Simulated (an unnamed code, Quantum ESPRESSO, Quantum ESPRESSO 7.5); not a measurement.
# 1T-ZrSe2, 1 layer: response to a perpendicular field

Aim: how 1T-ZrSe2, 1 layer screens a field along its normal, and what the field does to its bands.

Method: plane-wave DFT, LDA, GBRV ultrasoft pseudopotentials (geometry and cross-check by the unnamed code with PAW datasets; geometry under PBE), in Quantum ESPRESSO 7.5.

## (1) Set-up

The cell holds 3 atoms: 2 Se and 1 Zr. Cell: a = 3.800 Å, b = 3.800 Å, c = 20.463 Å, α = 90.0°, β = 90.0°, γ = 120.0°. It derives from ZrSe2. Vacuum lies along c.

## (2) Relaxation with the unnamed code

The geometry comes first, from a plane-wave PAW code, so that the later runs on this slab share one structure.

input.yaml

```yaml
crystal:
  lattice:
    - [3.8, 0.0, 0.0]
    - [-1.9, 3.2908965344, 0.0]
    - [0.0, 0.0, 20.4633461662]
  atoms:
    - { symbol: Se, position: [0.6666666667, 0.3333333333, 0.4153768368] }
    - { symbol: Zr, position: [0.0, 0.0, 0.5] }
    - { symbol: Se, position: [0.3333333333, 0.6666666667, 0.5846231632] }
kpoints:
  mp_grid: { grid: [12, 12, 1] }
hamiltonian:
  xc: pbe
scf:
  occupations: { method: fermi_dirac, width: 0.05 }
  convergence: { dr2_threshold: 1.0e-08 }
efield:
  axis: 3
  dipole_correction: true
  ramp_position: 0.97
  ramp_width: 0.04
relax:
  f_tol: 0.01
  cell: { fix: [c, alpha, beta] }
output:
  write_potential: true
  write_density: true
  volumetric_format: npy
```

On the command line:

```
dft run input.yaml --threads 4 --pin off --max-ram 8192MiB --backend cpu --events-out ev --progress --plain --runs-dir out
```

Numbers of over 12 decimals in the logs are rounded to 6 here.

The program printed:

```text
Warning: relax.cell: scf.convergence.dr2_threshold = 1e-8 eV is looser than the 3e-10 eV advised for a relaxation that steers and ends on the stress (1e-10 eV for each atom of the cell: 3). What an SCF threshold leaves in a stress goes as its square root, and in the free energy as the threshold itself, and one threshold admits the most on a small cell: [figures from the program's tests cut] Set scf.convergence.dr2_threshold to 3e-10 eV or tighter. The threshold is an SCF's pass mark: one that does not reach it within its budget of iterations ends unconverged, or closes short of it on a stop that the run arms, and scf.convergence.dr2_threshold's page says what that costs each kind of run
Engine: dft, aarch64-unknown-linux-gnu
Pseudopotentials: kind: paw
Pseudopotential: Se, paw, valence charge 16, recommended cutoff 420 eV (normal), Se.paw
Pseudopotential: Zr, paw, valence charge 12, recommended cutoff 420 eV (normal), Zr.paw
Functional definition: PBE
  parameter kappa = 0.804
  parameter beta = 0.066725
  exchange = pbe_x(kappa = kappa, mu = beta*pi^2/3)
  correlation = pbe_c(beta = beta)
Crystal: 3 atoms, lattice volume = 255.902 Å³
Basis set: ecut = 420 eV, 4977 PW (Γ), exchange–correlation on 54×54×288 points (8 copies of the dense FFT grid, shifted against one another)
Bands: 27, of which v1, the nominal top of the filled ones, is band 22 counted from 1 (21 counted from 0)
Symmetry: 6 space group operations
k-points: 19 of 144 (time reversal used)
Non-local potential: Se, projectors of the file, l = 0: 2, l = 1: 2, l = 2: 3, l = 3: 1
Non-local potential: Zr, projectors of the file, l = 0: 3, l = 1: 2, l = 2: 2, l = 3: 2
PAW form: soft (Blöchl's): semilocal exchange-correlation on the pseudo side does not see the compensation charge
PAW one-centre angular grid: Se, 590 points (default); XC on 64 Gauss nodes
PAW one-centre angular grid: Zr, 590 points (default); XC on 64 Gauss nodes
Initial density: superposition of atomic densities (neutral atoms: chi_scale 0, normalization atom), corrected by the library's trained network
Initial wavefunctions: pseudopotential atomic-orbital guess
Functional: x = pbe(κ = 0.804, μ = 0.219515), c = pbe(β = 0.066725)
SCF iter   1: F=—  HF=-15125.855390 eV  |F-HF|=—  |Δ(HF+E_count)|=         —  Δρ=7.80e-4  dr2=4.00e-3  ethr=1.77e-3  p=-0.000 e·Å  D=-1.44e-6 V/Å  ΔV_dip=0.00 eV  dr2_dipole=1.53e-8  V_vac-E_F(+/−)=5.32/5.32 eV  ⟨swp⟩=7.3  Hψ=2301  notcnv=0
efield: sawtooth ramp at fractional position 0.9700 (set: `efield.ramp_position`, or a place that a band, a saddle search or an elastic batch's reference lends), width 0.0400; the density the first Hamiltonian is built on has a dipole p = -0.000 e·Å; the dipole correction subtracts the counter field D = -1.44e-6 V/Å, which shifts the + side's vacuum level by +0.00 eV against the − side's; the planar-averaged density in the ramp window peaks in size at 7.5e-6 e/Å³
preconditioner: auto → LDOS  [insulator: Δε(μ)=0.147 eV  Ē_g=7.345 eV  σ=0.050 eV  W_gap=0.60  n_scr=42 (ndim 8)  ℏωp=9.3 eV  f_vac=0.668  D(μ)=0.28/eV (n_scr^D=2)  ε∞_Penn≈2.6  β→1.0]
SCF iter   2: F=—  HF=-15125.860934 eV  |F-HF|=—  |Δ(HF+E_count)|=   5.54e-3  Δρ=1.44e-3  dr2=3.30e-2  ethr=9.08e-6  p=0.000 e·Å  D=3.75e-5 V/Å  ΔV_dip=-0.00 eV  dr2_dipole=2.56e-7  V_vac-E_F(+/−)=5.55/5.55 eV  ⟨swp⟩=3.0  Hψ=1255  notcnv=0  defer=3
SCF iter   3: F=—  HF=-15125.856009 eV  |F-HF|=—  |Δ(HF+E_count)|=   4.92e-3  Δρ=3.82e-4  dr2=1.02e-3  ethr=9.08e-6  p=-0.000 e·Å  D=-1.84e-5 V/Å  ΔV_dip=0.00 eV  dr2_dipole=1.82e-9  V_vac-E_F(+/−)=5.42/5.42 eV  ⟨swp⟩=3.0  Hψ=1112  notcnv=0  defer=3
SCF iter   4: F=—  HF=-15125.855841 eV  |F-HF|=—  |Δ(HF+E_count)|=   1.69e-4  Δρ=8.23e-5  dr2=2.67e-5  ethr=2.31e-6  p=-0.000 e·Å  D=-8.50e-6 V/Å  ΔV_dip=0.00 eV  dr2_dipole=2.41e-9  V_vac-E_F(+/−)=5.42/5.42 eV  ⟨swp⟩=2.0  Hψ=622  notcnv=0  defer=3
SCF iter   5: F=—  HF=-15125.855823 eV  |F-HF|=—  |Δ(HF+E_count)|=   1.73e-5  Δρ=1.10e-5  dr2=1.98e-7  ethr=6.07e-8  p=0.000 e·Å  D=5.09e-6 V/Å  ΔV_dip=-0.00 eV  dr2_dipole=2.64e-9  V_vac-E_F(+/−)=5.42/5.42 eV  ⟨swp⟩=2.0  Hψ=912  notcnv=0  defer=3
SCF iter   6: F=—  HF=-15125.855889 eV  |F-HF|=—  |Δ(HF+E_count)|=   6.61e-5  Δρ=2.86e-6  dr2=4.48e-8  ethr=4.50e-10  p=-0.000 e·Å  D=-1.41e-5 V/Å  ΔV_dip=0.00 eV  dr2_dipole=1.07e-8  V_vac-E_F(+/−)=5.42/5.42 eV  ⟨swp⟩=2.9  Hψ=985  notcnv=0  defer=3
SCF iter   7: F=—  HF=-15125.855889 eV  |F-HF|=—  |Δ(HF+E_count)|=   1.82e-8  Δρ=1.65e-6  dr2=5.85e-8  ethr=1.02e-10  p=0.000 e·Å  D=1.63e-5 V/Å  ΔV_dip=-0.00 eV  dr2_dipole=1.92e-8  V_vac-E_F(+/−)=5.42/5.42 eV  ⟨swp⟩=3.0  Hψ=910  notcnv=0  defer=3
SCF iter   8: F=-15125.855889 eV  HF=-15125.855889 eV  |F-HF|=2.73e-11  |Δ(HF+E_count)|=   8.34e-9  Δρ=6.11e-7  dr2=4.70e-9  ethr=2.27e-11  p=0.000 e·Å  D=3.49e-6 V/Å  ΔV_dip=-0.00 eV  dr2_dipole=1.36e-9  V_vac-E_F(+/−)=5.42/5.42 eV  ⟨swp⟩=7.3  Hψ=3057  notcnv=0
SCF 1 converged in 8 iterations: F = -15125.855889 eV  dr2 = 4.70e-9
  greatest PAW one-centre occupation: 1.000 electrons in one spin orbital (limit 2), on the Se atom at site 0 (counted from 0), in its partial waves of l = 2
relax step   1: F+E_penalty+E_count = -15125.85588946 eV  Δ(F+E_penalty+E_count) = +0.000e0 eV  max|allowed force component| = 1.334e0 eV/Å  Δτ_max = 0.0000 Å  P = -1.822 GPa  Ω = 255.902 Å³  fix = [c, alpha, beta]  reactions: c -2.892 GPa  (8 SCF iters, accepted)
Crystal: 3 atoms, lattice volume = 254.129 Å³
Basis set: ecut = 420 eV, 4929 PW (Γ), exchange–correlation on 54×54×288 points (8 copies of the dense FFT grid, shifted against one another)
Initial density: handed on by an earlier stage of this run
Initial wavefunctions: those handed on with the density
iter 1 solved again at ethr=5.85e-4 eV; its pass at ethr=3.10e-3 eV (dr2=2.57e-1 eV) is discarded
SCF iter   1: F=—  HF=-15126.083233 eV  |F-HF|=—  |Δ(HF+E_count)|=         —  Δρ=5.28e-3  dr2=2.58e-1  ethr=5.85e-4  p=0.000 e·Å  D=1.45e-6 V/Å  ΔV_dip=-0.00 eV  dr2_dipole=7.85e-10  V_vac-E_F(+/−)=5.53/5.53 eV  ⟨swp⟩=1.3  Hψ=2468  notcnv=0
efield: sawtooth ramp at fractional position 0.9700 (set: `efield.ramp_position`, or a place that a band, a saddle search or an elastic batch's reference lends), width 0.0400; the density the first Hamiltonian is built on has a dipole p = 0.000 e·Å; the dipole correction subtracts the counter field D = 1.45e-6 V/Å, which shifts the + side's vacuum level by -0.00 eV against the − side's; the planar-averaged density in the ramp window peaks in size at 7.1e-6 e/Å³
[...]
SCF iter   5: F=—  HF=-15126.062035 eV  |F-HF|=—  |Δ(HF+E_count)|=   1.31e-5  Δρ=2.38e-5  dr2=1.52e-6  ethr=5.85e-8  p=-0.000 e·Å  D=-8.72e-6 V/Å  ΔV_dip=0.00 eV  dr2_dipole=8.95e-9  V_vac-E_F(+/−)=5.40/5.40 eV  ⟨swp⟩=2.3  Hψ=738  notcnv=0
SCF iter   6: F=—  HF=-15126.062097 eV  |F-HF|=—  |Δ(HF+E_count)|=   6.27e-5  Δρ=6.47e-6  dr2=4.06e-7  ethr=3.45e-9  p=0.000 e·Å  D=3.45e-5 V/Å  ΔV_dip=-0.00 eV  dr2_dipole=8.75e-8  V_vac-E_F(+/−)=5.40/5.40 eV  ⟨swp⟩=2.0  Hψ=664  notcnv=0
SCF iter   7: F=—  HF=-15126.062098 eV  |F-HF|=—  |Δ(HF+E_count)|=   1.59e-7  Δρ=6.01e-6  dr2=7.51e-7  ethr=9.23e-10  p=-0.000 e·Å  D=-4.89e-5 V/Å  ΔV_dip=0.00 eV  dr2_dipole=2.05e-7  V_vac-E_F(+/−)=5.40/5.40 eV  ⟨swp⟩=2.1  Hψ=630  notcnv=0
SCF iter   8: F=—  HF=-15126.062098 eV  |F-HF|=—  |Δ(HF+E_count)|=   5.27e-8  Δρ=2.50e-6  dr2=1.08e-7  ethr=9.23e-10  p=-0.000 e·Å  D=-1.72e-5 V/Å  ΔV_dip=0.00 eV  dr2_dipole=2.87e-8  V_vac-E_F(+/−)=5.40/5.40 eV  ⟨swp⟩=2.0  Hψ=544  notcnv=0
SCF iter   9: F=-15126.062098 eV  HF=-15126.062098 eV  |F-HF|=2.94e-9  |Δ(HF+E_count)|=   9.79e-9  Δρ=6.11e-7  dr2=5.77e-9  ethr=2.27e-11  p=-0.000 e·Å  D=-1.97e-6 V/Å  ΔV_dip=0.00 eV  dr2_dipole=1.45e-9  V_vac-E_F(+/−)=5.40/5.40 eV  ⟨swp⟩=8.0  Hψ=3239  notcnv=0
SCF 3 converged in 9 iterations: F = -15126.062098 eV  dr2 = 5.77e-9
relax step   3: F+E_penalty+E_count = -15126.06209761 eV  Δ(F+E_penalty+E_count) = -2.625e-2 eV  max|allowed force component| = 5.230e-2 eV/Å  Δτ_max = 0.0494 Å  P = -0.096 GPa  Ω = 256.208 Å³  energy of the carried Pulay correction = -7.645e-6 eV  fix = [c, alpha, beta]  reactions: c -0.104 GPa  (9 SCF iters, accepted)
[...]
relax step   4: F+E_penalty+E_count = -15126.06244152 eV  Δ(F+E_penalty+E_count) = -3.439e-4 eV  max|allowed force component| = 1.854e-3 eV/Å  Δτ_max = 0.0039 Å  P = -0.007 GPa  Ω = 255.806 Å³  energy of the carried Pulay correction = +2.424e-6 eV  fix = [c, alpha, beta]  reactions: c -0.004 GPa  (7 SCF iters, accepted)
Initial wavefunctions: pseudopotential atomic-orbital guess (no wavefunctions were taken with the density)
iter 1 solved again at ethr=5.42e-8 eV; its pass at ethr=3.10e-3 eV (dr2=2.39e-5 eV) is discarded
SCF iter   1: F=—  HF=-15126.062396 eV  |F-HF|=—  |Δ(HF+E_count)|=         —  Δρ=8.55e-7  dr2=4.86e-9  ethr=5.42e-8  p=0.000 e·Å  D=5.47e-6 V/Å  ΔV_dip=-0.00 eV  dr2_dipole=9.50e-10  V_vac-E_F(+/−)=5.40/5.40 eV  ⟨swp⟩=4.8  Hψ=4046  notcnv=0
efield: sawtooth ramp at fractional position 0.9700 (set: `efield.ramp_position`, or a place that a band, a saddle search or an elastic batch's reference lends), width 0.0400; the density the first Hamiltonian is built on has a dipole p = 0.000 e·Å; the dipole correction subtracts the counter field D = 5.47e-6 V/Å, which shifts the + side's vacuum level by -0.00 eV against the − side's; the planar-averaged density in the ramp window peaks in size at 3.7e-6 e/Å³
preconditioner: auto → Resta (q_TF=auto, 2.035 Å⁻¹)  ε∞=2.4  [insulator: Δε(μ)=0.504 eV  Ē_g=7.738 eV  σ=0.050 eV  W_gap=0.99  n_scr=42 (ndim 8)  ℏωp=9.3 eV  f_vac=0.681  D(μ)=0.01/eV (n_scr^D=0)  ε∞_Penn≈2.4  vacuum switching on, ρ_ref=4.3e-3 e/Å³]
SCF iter   2: F=—  HF=-15126.062438 eV  |F-HF|=—  |Δ(HF+E_count)|=   4.19e-5  Δρ=6.09e-7  dr2=5.51e-9  ethr=1.10e-11  p=-0.000 e·Å  D=-2.24e-6 V/Å  ΔV_dip=0.00 eV  dr2_dipole=1.42e-9  V_vac-E_F(+/−)=5.40/5.40 eV  ⟨swp⟩=13.8  Hψ=4005  notcnv=0
SCF iter   3: F=-15126.062438 eV  HF=-15126.062438 eV  |F-HF|=1.05e-9  |Δ(HF+E_count)|=  2.91e-11  Δρ=3.22e-7  dr2=4.85e-10  ethr=1.10e-11  p=0.000 e·Å  D=2.91e-6 V/Å  ΔV_dip=-0.00 eV  dr2_dipole=6.77e-11  V_vac-E_F(+/−)=5.40/5.40 eV  ⟨swp⟩=6.4  Hψ=2756  notcnv=0
SCF 5 converged in 3 iterations: F = -15126.062438 eV  dr2 = 4.85e-10
relax step   5: F+E_penalty+E_count = -15126.06243763 eV  Δ(F+E_penalty+E_count) = +3.893e-6 eV  max|allowed force component| = 1.842e-3 eV/Å  Δτ_max = 0.0000 Å  P = -0.006 GPa  Ω = 255.806 Å³  fix = [c, alpha, beta]  reactions: c -0.004 GPa  stress off target by 7.21e-3 GPa on what of the cell is left free  SCF on the basis re-selected at this cell (its energy is not comparable with the rows above)  (3 SCF iters)
basis re-selected at this cell: Δ(F+E_penalty+E_count) = +3.893e-6 eV, ΔP = +0.001 GPa vs the last step (what re-selecting the basis moved, of the pressure what is left beyond the Pulay correction that the steps carried, after the strain that the cell walked since its last selection, with what the two solves' SCF thresholds leave and, on support functions, any second-order correction that the steps lacked; it is no m [...]
WARN: The output density's exchange-correlation potential varies sharply where the density is thin. Do not read a vacuum level from v_tot or v_xc, or from such a field of the output density. On a cell that repeats whose density bears no net charge and no dipole along the vacuum's axis use v_es (v_loc + v_h of the components); under efield.dipole_correction with no amplitude use v_es + v_field, which holds any externa [...]
SCF converged after 3 iterations
Free energy (F): -15126.062438 eV
Harris-Foulkes:  -15126.062438 eV  (|F-HF|=1.05e-9)
Internal energy: -15126.062246 eV  (E = F + TS)
E sigma→0 (E₀):  -15126.062342 eV
Entropy (-TS):   -0.000192 eV (-0.064 meV/atom)
Fermi energy:    -1.084736 eV
Dipole field:    D = -0.000007 V/Å  (p = -0.000010 e·Å, saw-weighted, corrected)
Work function:   Φ+ = 5.3976 eV   Φ− = 5.3975 eV
Levels:          The Fermi level and band energies are counted from a zero that moves with the ramp; work functions are not
--- Per-component energies (eV) ---
  E_band       = -1333.809977
  E_kinetic    = 569.037918
  E_local      = -32996.978880  (includes V_loc(G=0)·N_el)
  E_nonlocal   = -1114.113914
  E_hartree    = 16118.246258
  E_xc         = -370.639567
  E_vxc        = -387.869922  (∫ρ·V_xc dr)
  E_paw        = -6775.282773  (= ΣΔE_a)
  E_vpaw       = 359.622990  (= ΣTr[D̂ρ^β])
  E_aug_tail   = -0.001169  (compensation charges beyond the density's cutoff)
  E_efield     = 0.000000  (sawtooth field / dipole correction)
  E_vefield    = 0.000062  (∫n·V_field dr)
  E_ewald      = 9443.669882
  E_smearing   = -0.000192  (= −TS)
  E_closure    = 0.000000  (closes the sum)
  Σ components = -15126.062438   (vs F -15126.062438, Δ=0.00e0)
--- Forces (eV/Å), atoms counted from 1 ---
  atom   1  Se    -0.00000000     0.00000000     0.00184329
  atom   2  Zr     0.00000000     0.00000000    -0.00004054
  atom   3  Se    -0.00000000    -0.00000000    -0.00179790
  max |Σ_I F_I| component: 4.86e-6 eV/Å
--- Stress (GPa, compression-positive) ---
       -0.007214       0.000000      -0.000000
        0.000000      -0.007214       0.000000
       -0.000000       0.000000      -0.003656
  P = ⅓ Tr σ = -0.0060 GPa (-0.060 kbar)
--- Band table (eV; the first three rows and the last of 19) ---
  k-point 0: bands = [... 18 lower, -3.7904, -2.4191, -1.3114, -1.3114, -0.1822, -0.1822, 0.4041, 3.1741, ... 1 higher]
  k-point 1: bands = [... 18 lower, -3.7568, -2.2345, -1.8834, -1.5620, -0.1092, 0.0918, 0.5636, 2.7301, ... 1 higher]
  k-point 2: bands = [... 18 lower, -3.6783, -2.8857, -2.0069, -1.9640, -0.2204, 0.5475, 0.8804, 2.2894, ... 1 higher]
  k-point 18: bands = [... 18 lower, -4.6996, -3.3960, -3.3960, -3.2575, 0.5468, 1.1209, 1.1209, 3.0772, ... 1 higher]
--- Relaxed structure (4 steps of the walk, 4 accepted, 1 SCFs on fresh bases) ---
  F+E_penalty+E_count = -15126.06243763 eV   max|allowed force component| = 1.842e-3 eV/Å   (the final SCF, on the basis selected at the relaxed cell)
  cell:  # Å, volume = 255.8058 Å³
    - [3.799282, 0.0, 0]
    - [-1.899641, 3.290275, 0]
    - [0, 0, 20.4633461662]
  atoms:
    - { symbol: Se, position: [0.666667, 0.333333, 0.422676] }
    - { symbol: Zr, position: [0, 0, 0.500000] }
    - { symbol: Se, position: [0.333333, 0.666667, 0.577324] }
```

Wall time 16 s (4 threads of Arm Neoverse V1, shared host); peak memory 0.58 GiB.

The steps of the relaxation:

```
step  energy less that of the first step (eV)  largest force component (eV/Å)  pressure (GPa)  volume (Å³)
   1                                   0.0000                          1.3339           -1.82       255.90
   2                                  -0.1800                          0.5151            0.80       254.13
   3                                  -0.2062                          0.0523           -0.10       256.21
   4                                  -0.2066                          0.0019           -0.01       255.81
  5*                                  -0.2065                          0.0018           -0.01       255.81
```

Relaxation steps marked * repeat the geometry before them on a plane-wave basis chosen anew for their cell, so energy and pressure can jump there.

```
cell as run  before  after  change
      a (Å)   3.800  3.799  -0.0 %
      b (Å)   3.800  3.799  -0.0 %
```

The atoms that moved most (Å, along periodic axes as changes of fractional coordinates times the final cell, across vacuum about the mean position):

```
atom     dx     dy      dz  length
 Se3  0.000  0.000  -0.149   0.149
 Se1  0.000  0.000   0.149   0.149
```

Final coordinates:

```xyz
3
Lattice="3.7993 0.0000 0.0000 -1.8996 3.2903 0.0000 0.0000 0.0000 20.4633" Properties=species:S:1:pos:R:3
Se    1.8996    1.0968    8.6494
Zr    0.0000    0.0000   10.2317
Se    0.0000    2.1935   11.8140
```

This step gave:

```
free energy                                                      : -15126.0624 eV
energy at zero smearing                                          : -15126.0623 eV
Fermi energy                                                     : -1.085 eV
gap by band count                                                : 0.5040 eV
symmetry operations                                              : 6
dipole along the normal                                          : -9.72e-6 e·Å
vacuum level at the upper face over a Fermi level inside the gap : 5.398 eV
vacuum level at the lower face over a Fermi level inside the gap : 5.397 eV
```

(Part 1 of 6 ends here.)

[Logs are printed without paths, hosts, clocks, repeated set-up lines and the standing remarks that a program may print on its own settings, such as how far it seeks lower states.]

[Hosts, paths, dates, database ids (printed as entryN), source tags and the programs' standing remarks are cut or masked in the printed files.]

[Maps of the electrostatic potential energy from the unnamed code leave out the sawtooth potential of an applied field or a dipole correction, so their vacuum need not be flat; planar profiles and work functions include it.]
